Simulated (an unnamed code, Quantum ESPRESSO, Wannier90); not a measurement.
# Ballistic channels from Wannier functions: zigzag Zn chain, bond 2.60 Å, width 1.6 Å, part 3 of 6

Aim: a Wannier model and the conductance steps that follow from it, for this wire: zigzag Zn chain, bond 2.60 Å, width 1.6 Å.

Quantum ESPRESSO 7.5 and Wannier90 3.1.0; plane-wave DFT, PBE, PseudoDojo norm-conserving pseudopotentials; cross-check by the unnamed code with PAW datasets.

So far. Step 2 (SCF with pw.x): The run needed 8 iterations to bring the estimated error under 1e-07 Ry; the largest force on any atom, held or free, is 0.32 eV/Å. Step 6 (Wannier functions and transport, with num_wann = 8): The frozen window can't hold more states than there are functions: narrow it or add projections.

**7. Neighbour list from wannier90 -pp**

Level of this step: maximally localised Wannier functions and ballistic conductance; plane-wave DFT, PBE, PseudoDojo norm-conserving pseudopotentials (Wannier90).

The cure tried: more projections, so that every state of the frozen window has its function.

The .win file sets projections and windows: states in the frozen window are kept exactly, the outer window gives room to disentangle.

Contents of wan.win:

```
num_wann = 18
num_bands = 58
num_iter = 200
num_print_cycles = 20
conv_tol = 1e-8
conv_window = 5
guiding_centres = true
dis_num_iter = 1500
dis_conv_tol = 1e-8
dis_win_min = -12.6513
dis_win_max = 18.3487
dis_froz_max = -0.1513
search_shells = 120
fermi_energy = -1.6513

transport = true
transport_mode = bulk
one_dim_axis = z
dist_cutoff = 16.3
dist_cutoff_mode = one_dim
tran_win_min = -4.0
tran_win_max = 2.0
tran_energy_step = 0.02

bands_plot = true
bands_num_points = 96
begin kpoint_path
G 0.0 0.0 0.0 Z 0.0 0.0 0.5
end kpoint_path

begin projections
Zn:s;p;d
end projections

begin unit_cell_cart
ang
  9.0000000000 0.0000000000 0.0000000000
  0.0000000000 8.0000000000 0.0000000000
  0.0000000000 0.0000000000 4.0987803064
end unit_cell_cart

begin atoms_frac
  Zn -0.0888888889 0.0000000000 0.0000000000
  Zn 0.0888888889 0.0000000000 0.5000000000
end atoms_frac

mp_grid = 1 1 8
begin kpoints
  0.0 0.0 0.0000000000
  0.0 0.0 0.1250000000
  0.0 0.0 0.2500000000
  0.0 0.0 0.3750000000
  0.0 0.0 0.5000000000
  0.0 0.0 0.6250000000
  0.0 0.0 0.7500000000
  0.0 0.0 0.8750000000
end kpoints
```

The run is started by

```console
> OMP_NUM_THREADS=1 wannier90.x -pp wan > wan.pp.log
```

Output:

```text
[banner, memory and clock lines left out]
+---------------------------------------------------+
             |                                                   |
             |                   WANNIER90                       |
             |                                                   |
             +---------------------------------------------------+
             |                                                   |
             |        Welcome to the Maximally-Localized         |
             |        Generalized Wannier Functions code         |
             |                             |
             |                                                   |
             |                                                   |
             |  Wannier90 Developer Group:                       |
             |    Giovanni Pizzi    (EPFL)                       |
             |    Valerio Vitale    (Cambridge)                  |
             |    David Vanderbilt  (Rutgers University)         |
             |    Nicola Marzari    (EPFL)                       |
             |    Ivo Souza         (Universidad del Pais Vasco) |
             |    Arash A. Mostofi  (Imperial College London)    |
             |    Jonathan R. Yates (University of Oxford)       |
             |                                                   |
             |  For the full list of Wannier90 3.x authors,      |
             |  please check the code documentation and the      |
             |  README on the GitHub page of the code            |
             |                                                   |
             |                                                   |
             |                                                   |
             |  [ref] "Wannier90 as a community code:            |
             |        new features and applications",            |
             |        165902 (2020).                             |
             |            |
             |                                                   |
             |  in any publications arising from the use of      |
             |                                                   |
             |  [ref] "Maximally Localized Generalised Wannier   |
             |         Functions for Composite Energy Bands"     |
             |         N. Marzari and D. Vanderbilt              |
             |         Phys. Rev. B 56 12847 (1997)              |
             |                                                   |
             |  [ref] "Maximally Localized Wannier Functions     |
             |         for Entangled Energy Bands"               |
             |         I. Souza, N. Marzari and D. Vanderbilt    |
             |         Phys. Rev. B 65 035109 (2001)             |
             |                                                   |
             |                                                   |
             | Copyright (c) 1996-2020                           |
             |        The Wannier90 Developer Group and          |
             |        individual contributors                    |
             |                                                   |
             |      Release: 3.1.0        5th March    2020      |
             |                                                   |
             | This program is free software; you can            |
             | redistribute it and/or modify it under the terms  |
             | of the GNU General Public License as published by |
             | the Free Software Foundation; either version 2 of |
             | the License, or (at your option) any later version|
             |                                                   |
             | This program is distributed in the hope that it   |
             | will be useful, but WITHOUT ANY WARRANTY; without |
             | even the implied warranty of MERCHANTABILITY or   |
             | FITNESS FOR A PARTICULAR PURPOSE. See the GNU     |
             | General Public License for more details.          |
             |                                                   |
             | You should have received a copy of the GNU General|
             | Public License along with this program; if not,   |
             | write to the Free Software Foundation, Inc.,      |
             | 675 Mass Ave, Cambridge, MA 02139, USA.           |
             |                                                   |
             +---------------------------------------------------+
             +---------------------------------------------------+

 ******************************************************************************
 * -> Using CODATA 2006 constant values                                       *
 *    (                      *
 * -> Using Bohr value from CODATA                                            *
 ******************************************************************************

 Running in serial (with parallel executable)

                                    ------
                                    SYSTEM
                                    ------

                              Lattice Vectors (Ang)
                    a_1     9.000000   0.000000   0.000000
                    a_2     0.000000   8.000000   0.000000
                    a_3     0.000000   0.000000   4.098780

                   Unit Cell Volume:     295.11218  (Ang^3)

                        Reciprocal-Space Vectors (Ang^-1)
                    b_1     0.698132   0.000000   0.000000
                    b_2     0.000000   0.785398   0.000000
                    b_3     0.000000   0.000000   1.532940

 *----------------------------------------------------------------------------*
 |   Site       Fractional Coordinate          Cartesian Coordinate (Ang)     |
 +----------------------------------------------------------------------------+
 | Zn   1  -0.08889   0.00000   0.00000   |   -0.80000   0.00000   0.00000    |
 | Zn   2   0.08889   0.00000   0.50000   |    0.80000   0.00000   2.04939    |
 *----------------------------------------------------------------------------*
                                ------------
                                K-POINT GRID
                                ------------

             Grid size =  1 x  1 x  8      Total points =    8

 *---------------------------------- MAIN ------------------------------------*
 |  Number of Wannier Functions               :                18             |
 |  Number of Objective Wannier Functions     :                18             |
 |  Number of input Bloch states              :                58             |
[...]
|  Use phases for initial projections        :                 F             |
 |  Iterations before starting guiding centres:                 0             |
 |  Iterations between using guiding centres  :                 1             |
 *----------------------------------------------------------------------------*
 *------------------------------- DISENTANGLE --------------------------------*
 |  Using band disentanglement                :                 T             |
 |  Total number of iterations                :              1500             |
 |  Mixing ratio                              :             0.500             |
 |  Convergence tolerence                     :         1.000E-08             |
 |  Convergence window                        :                 3             |
 *----------------------------------------------------------------------------*
 *-------------------------------- PLOTTING ----------------------------------*
 |  Plotting interpolated bandstructure       :                 T             |
 |   Number of K-path sections                :                 1             |
 |   Divisions along first K-path section     :                96             |
 |   Output format                            :           gnuplot             |
 |   Output mode                              :               s-k             |
 *----------------------------------------------------------------------------*
 |   K-space path sections:                                                   |
 |    From: G       0.000  0.000  0.000     To: Z       0.000  0.000  0.500   |
 *----------------------------------------------------------------------------*
 *------------------------------- TRANSPORT ----------------------------------*
 |  Transport mode                            :              bulk             |
 |   Hamiltonian from external files          :                 F             |
 |   System extended in                       :                 z             |
 |   Centre of the unit cell to which WF are translated (fract. coords):      |
 |                                       0.000000,    0.000000,    0.000000   |
 |  Fermi energy (eV)                         :            -1.651             |
 *----------------------------------------------------------------------------*

 *---------------------------------- K-MESH ----------------------------------*
 +----------------------------------------------------------------------------+
 |                    Distance to Nearest-Neighbour Shells                    |
 |                    ------------------------------------                    |
 |          Shell             Distance (Ang^-1)          Multiplicity         |
 |          -----             -----------------          ------------         |
 |             1                   0.191618                      2            |
 |             2                   0.383235                      2            |
 |             3                   0.574853                      2            |
 |             4                   0.698132                      2            |
 |             5                   0.723951                      4            |
 |             6                   0.766470                      2            |
 |             7                   0.785398                      2            |
 |             8                   0.796403                      4            |
 |             9                   0.808435                      4            |
 |            10                   0.873910                      4            |
 |            11                   0.904347                      4            |
 |            12                   0.958088                      2            |
 |            13                   0.973296                      4            |
 |            14                   1.036757                      4            |
 |            15                   1.050827                      4            |
 |            16                   1.068155                      8            |
[...]
|           113                   2.429843                      4            |
 |           114                   2.433367                      8            |
 |           115                   2.434931                      8            |
 |           116                   2.457446                      4            |
 |           117                   2.464905                      8            |
 |           118                   2.477727                      8            |
 |           119                   2.487094                      4            |
 |           120                   2.487149                      8            |
 +----------------------------------------------------------------------------+
 | The b-vectors are chosen automatically                                     |
 | SVD found small singular value, Rejecting this shell and trying the next   |
 | The following shells are used:   1,  4,  7                                 |
 +----------------------------------------------------------------------------+
 |                        Shell   # Nearest-Neighbours                        |
 |                        -----   --------------------                        |
 |                          1               2                                 |
 |                          4               2                                 |
 |                          7               2                                 |
 +----------------------------------------------------------------------------+
 | Completeness relation is fully satisfied [Eq. (B1), PRB 56, 12847 (1997)]  |
 +----------------------------------------------------------------------------+
 |                  b_k Vectors (Ang^-1) and Weights (Ang^2)                  |
 |                  ----------------------------------------                  |
 |            No.         b_k(x)      b_k(y)      b_k(z)        w_b           |
 |            ---        --------------------------------     --------        |
 |             1         0.000000    0.000000    0.191618    13.617567        |
 |             2         0.000000    0.000000   -0.191618    13.617567        |
 |             3         0.698132    0.000000    0.000000     1.025877        |
 |             4        -0.698132    0.000000    0.000000     1.025877        |
 |             5         0.000000    0.785398    0.000000     0.810569        |
 |             6         0.000000   -0.785398    0.000000     0.810569        |
 +----------------------------------------------------------------------------+
 |                           b_k Directions (Ang^-1)                          |
 |                           -----------------------                          |
 |            No.           x           y           z                         |
 |            ---        --------------------------------                     |
 |             1         0.000000    0.000000    0.191618                     |
 |             2         0.698132    0.000000    0.000000                     |
 |             3         0.000000    0.785398    0.000000                     |
 +----------------------------------------------------------------------------+

 *============================================================================*

 Starting a new Wannier90 calculation ...

 Exiting... wan.nnkp written.
```

**8. Overlaps and projections**

pw2wannier90.x computes the overlaps between neighbouring k-points and the projections.

Contents of wan.p2w.in:

```
&inputpp
  prefix = 'nscf'
  outdir = './out'
  seedname = 'wan'
  write_mmn = .true.
  write_amn = .true.
  write_unk = .false.
/
```

The run is started by

```console
> OMP_NUM_THREADS=1 mpirun -n 4 pw2wannier90.x -in wan.p2w.in > wan.p2w.out
```

Output:

```text
[banner, memory and clock lines left out]
Program PW2WANNIER v.7.5 starts
[citation notice left out]

[...]
Reading nscf_save data

     ./out/nscf.save/

     IMPORTANT: XC functional enforced from input :
     Exchange-correlation= PBE
                           (   1   4   3   4   0   0   0)
     Any further DFT definition will be discarded
     Please, verify this is what you really want

     Reading collected, re-writing distributed wavefunctions

      Spin CASE ( default = unpolarized )

  Wannier mode is: standalone

  -----------------
  *** Reading nnkp
  -----------------

  Checking info from wannier.nnkp file

  - Real lattice is ok
  - Reciprocal lattice is ok
  - K-points are ok
  - Number of wannier functions is ok ( 18)
  - All guiding functions are given

  Projections:
   -0.088890    0.000000    0.000000  0  1  1    1.000000
   -0.088890    0.000000    0.000000  1  1  1    1.000000
   -0.088890    0.000000    0.000000  1  2  1    1.000000
   -0.088890    0.000000    0.000000  1  3  1    1.000000
   -0.088890    0.000000    0.000000  2  1  1    1.000000
   -0.088890    0.000000    0.000000  2  2  1    1.000000
   -0.088890    0.000000    0.000000  2  3  1    1.000000
   -0.088890    0.000000    0.000000  2  4  1    1.000000
   -0.088890    0.000000    0.000000  2  5  1    1.000000
    0.088890    0.000000    0.227710  0  1  1    1.000000
    0.088890    0.000000    0.227710  1  1  1    1.000000
    0.088890    0.000000    0.227710  1  2  1    1.000000
    0.088890    0.000000    0.227710  1  3  1    1.000000
    0.088890    0.000000    0.227710  2  1  1    1.000000
    0.088890    0.000000    0.227710  2  2  1    1.000000
    0.088890    0.000000    0.227710  2  3  1    1.000000
    0.088890    0.000000    0.227710  2  4  1    1.000000
    0.088890    0.000000    0.227710  2  5  1    1.000000

  Reading data about k-point neighbours

  All neighbours are found

  Opening pp-files

  *** Compute  A projections

  Number of local k points =        8
       1       2       3       4       5       6       7       8
  AMN calculated

  ---------------
  *** Compute  M
  ---------------

  Number of local k points =        8
       1       2       3       4       5       6       7       8
  MMN calculated

  *** Orbital terms are not computed

  *** SHC terms are not computed

  ----------------
  *** Write bands
  ----------------

  *** Plot info is not printed

  *** Parity info is not printed

  ------------
  *** Stop pp
  ------------

     Internal routines:
```

[end of part 3 of 6]

[Logs are printed without paths, hosts, clocks, repeated set-up lines and the standing remarks that a program may print on its own settings, such as how far it seeks lower states.]

[Hosts, paths, dates, database ids (printed as entryN), source tags and the programs' standing remarks are cut or masked in the printed files.]

[Maps of the electrostatic potential energy from the unnamed code leave out the sawtooth potential of an applied field or a dipole correction, so their vacuum need not be flat; planar profiles and work functions include it.]
